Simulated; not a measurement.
System: Sr(110).

The cell holds 6 atoms: 6 Sr. Cell: a = 6.080 Å, b = 4.299 Å, c = 28.748 Å, α = 90.0°, β = 90.0°, γ = 90.0°. Vacuum lies along c.

```
Sr
1.0
     6.08000    0.00000    0.00000
     0.00000    4.29921    0.00000
     0.00000    0.00000   28.74802
Sr
6
Direct
  0.50000 0.50000 0.31307
  0.00000 0.00000 0.38784
  0.50000 0.50000 0.46261
  0.00000 0.00000 0.53739
  0.50000 0.50000 0.61216
  0.00000 0.00000 0.68693
```

Level of theory: plane-wave DFT, PBE, built-in PAW. Settings: cutoff 420 eV, 8×12×1 k-mesh, smearing width 0.1 eV, metal Sr, face 110, 6 layers. The atoms are held at bulk positions with the tabulated experimental lattice constant.

Running mean over 2.15 Å of the planar mean; the ramp of the sawtooth is left out.

Q: Predict the electron's electrostatic potential energy less the Fermi level against z.

In the vacuum the potential turns flat, and its height over the Fermi level, 2.59 eV, is the work function of the face beside that plateau.

Table of electron's electrostatic potential energy less the Fermi level by z:

```tsv
z (Å)	electron's electrostatic potential energy less the Fermi level (eV)
4	2.59
5	2.57
6	2.44
7	1.83
8	-1.40
9	-3.91
10	-4.06
11	-3.92
12	-3.90
13	-3.93
14	-3.93
15	-3.93
16	-3.92
17	-3.89
18	-3.94
19	-4.08
20	-3.68
21	-0.207
22	2.08
23	2.50
24	2.58
25	2.59
```

Measured cost of this study's runs, whether or not they are used above (Sr, 6 atoms, k-mesh 8×12×1, cutoff 420 eV), all on 2 threads of Intel Xeon 6975P-C (Granite Rapids), shared host:

| run | level | runs | wall time |
| --- | --- | --- | --- |
| SCF | PBE | 6 | 44 to 50 s each |
| SCF (altered settings) | PBE+D4 | 1 | 70 s |
| SCF (altered settings) | PBE | 1 | 45 s |

[Logs are printed without paths, hosts, clocks, repeated set-up lines and the standing remarks that a program may print on its own settings, such as how far it seeks lower states.]

[Hosts, paths, dates, database ids (printed as entryN), source tags and the programs' standing remarks are cut or masked in the printed files.]

[Maps of the electrostatic potential energy from the program leave out the sawtooth potential of an applied field or a dipole correction, so their vacuum need not be flat; planar profiles and work functions include it.]
